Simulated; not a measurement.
# Calculated records

**Localised basis functions on random rutile alloy of IrO2 and SiO2 (96 atoms)**

The cell holds 96 atoms: 24 Si, 64 O and 8 Ir. Its edges and angles: a = 8.518 Å, b = 8.518 Å, c = 11.149 Å, α = 90.0°, β = 90.0°, γ = 90.0°. It derives from IrO2 (rutile) and SiO2, repeated 2×2×4. rutile IrO2, 2 x 2 x 4 conventional cells, 24 of 32 Ir sites given to Si at random (x = 0.750), lattice by Vegard's rule (cell 4.259, 4.259, 2.787, 90, 90, 90); every coordinate displaced by a Gaussian of 0.07 A.

| Item | Value |
| --- | --- |
| method | Kohn-Sham DFT, PBE, PAW (set soft_2), plane waves (and 2 further levels or steps) |
| program | unnamed code |
| settings of one run | cutoff 420 eV, 2×2×1 k-mesh, Fermi-Dirac occupations, smearing width 0.05 eV |
| cost | 6 runs, 5.7 min in all on 8 threads of Arm Neoverse V1, shared host (the runs of this entry) |
| notes | This run has no spin polarisation, although Ir can carry a moment. The geometry was built by rule, was displaced at random and isn’t relaxed at this level: its force components are 4.2 eV/Å r.m.s. The host structure and its lattice constant were typed by rule, without a check against the phase diagram. The main run has no spin polarisation, so moments on Ir can’t form in it, and no Hubbard term. No spin–orbit coupling is included, so levels derived from the heavy atoms are approximate. |
| free energy per atom | -1531.8506 eV/atom |
| density | 6.643 g/cm³ |
| pressure | 34.44 GPa |
| r.m.s. force component | 4.225 eV/Å |
| wall time of the 5 DFT runs | 5.7 min |

Against plane waves at 420 eV, the forces differ by 3.2 meV/Å (0.075 %) with support functions medium. At 96 atoms the fastest of the runs at a preset level, support functions low, takes roughly 1.7 times the time of plane waves (whose run also made extra analyses, so the like-for-like ratio is larger), in 14 SCF cycles against 14.

[Hosts, paths, dates, database ids (printed as entryN), source tags and the programs' standing remarks are cut or masked in the printed files.]
